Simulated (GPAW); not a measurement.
## ZrSi2P4 monolayer: dipole along the normal against field, fitted and tested on a withheld row

System: ZrSi2P4 monolayer, 4 P, 2 Si and 1 Zr in the cell. Cell as run: a = 3.636, b = 3.636, c = 27.556 Å, angles 90.0, 90.0, 120.0°, 7 atoms. From the study “ZrSi2P4 monolayer in an electric field”.

Method: GPAW, PAW setups; layer in a repeated cell with vacuum, relaxation of atoms and in-plane cell; induced dipole against applied field (GPAW 26.7.0). Settings shared by all rows: cutoff 400 eV. The layer's cell and atoms come from the relaxation; spin-orbit coupling and temperature are left out.

Results; the value marked ? is withheld:

```tsv
field (V/Å)	dipole along the normal (e·Å)
-0.2	?
-0.1	-0.0726
-0.05	-0.0363
0	-0.0003
0.05	0.0363
0.1	0.0726
0.2	0.1452
0.3	0.2179
```

**Question.** Fit the rows given and predict the dipole along the normal at field = -0.2 V/Å.

**Law.** In a weak field the induced dipole is proportional to the field, so the points should lie on a straight line whose intercept is the permanent dipole. In symbols, p = c0 + c1 F, with dipole along the normal in e·Å.

**Fit.** Least squares on 7 rows: the means are 0.0714286 for F and 0.0518286 for the value; the sums about the means are Sxx = 0.119286 and Sxy = 0.0866457. So c1 = Sxy/Sxx = 0.726371 and c0 = 0.0518286 − c1 × 0.0714286 = -5.5090e-5.

```tsv
field (V/Å)	computed	fit	computed − fit
-0.1	-0.0726	-0.07269	0.00009
-0.05	-0.0363	-0.03637	0.00007
0	-0.0003	-0.00006	-0.00024
0.05	0.0363	0.03626	0.00004
0.1	0.0726	0.07258	0.00002
0.2	0.1452	0.14522	-0.00002
0.3	0.2179	0.21786	0.00004
```

The slope, 0.726 e Å²/V, is the response of the cell; times 14.40 eV Å it is a polarisability volume α of 10.5 Å³. Over the cell's area of 11.45 Å², 4πα/A = 11.5 Å, which in a slab model is d (1 − 1/ε).

**Prediction.** At field = -0.2 V/Å the law predicts -0.14533 e·Å. The computed value is -0.1453 e·Å, within one unit of its last digit of the prediction. The row lies beyond the fitted rows, so this is an extrapolation. The miss is of the size of the rounding of the printed values.

Measured cost of this study's runs, whether or not they are used above (GPAW, whole script, PBE, ZrSi2P4, 7 atoms, k-mesh 9×9, cutoff 400 eV): 8 runs, 31 s to 2.1 min each, on 1 thread of AMD EPYC 9B45 (Zen 5), shared host.

[Logs are printed without paths, hosts, clocks, repeated set-up lines and the standing remarks that a program may print on its own settings, such as how far it seeks lower states.]

[Hosts, paths, dates, database ids (printed as entryN), source tags and the programs' standing remarks are cut or masked in the printed files.]
